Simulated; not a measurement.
Computed results, one entry a study.

Bi3Pt4: relaxing a made-up structure. It takes space group R-3m (No. 166, trigonal). The conventional cell has a = 4.074 Å, b = 4.074 Å, c = 33.113 Å, α = 90.00°, β = 90.00°, γ = 120.00°. Bi has 6 Pt at 2.83 to 2.89 Å nearest. Bi has 6 Pt at 2.88 Å nearest. Pt has 6 Bi at 2.88 to 2.89 Å nearest. Nearest to Pt lie 3 Pt at 2.65 Å and 3 Bi at 2.83 Å. Farther neighbours are not listed. The calculation used DFT, PBE, plane-wave PAW, files of the set soft_1, scalar-relativistic, no spin, cell and ions relaxed at zero pressure; PAW set soft_1 (and 1 further level or step), with cutoff 420 eV, 8×8×8 k-mesh, Fermi-Dirac occupations, smearing width 0.05 eV, PAW set soft 1 in one of its runs. The space group, relaxed is R-3m. The conventional cell is a = 4.074, b = 4.074, c = 33.113 Å; α = 90.0°, β = 90.0°, γ = 120.0° and the volume per atom is 22.67 Å³ (guess 23.02). It took 2 runs, 70 s in all on 4 threads of AMD EPYC 7B13 (Zen 3), shared host (the runs of this entry). Bi3Pt4 relaxes to R-3m with a = 4.074, b = 4.074 and c = 33.113 Å. The guessed volume was 2 % too large. Bands cross the Fermi level, so it is a metal or semimetal at this level. The electron count is odd, which forces that without spin polarisation or a larger cell. Spin-orbit coupling is left out, which can matter for elements this heavy. The runs have no spin, and magnetism wasn't tested.

[Hosts, paths, dates, database ids (printed as entryN), source tags and the programs' standing remarks are cut or masked in the printed files.]
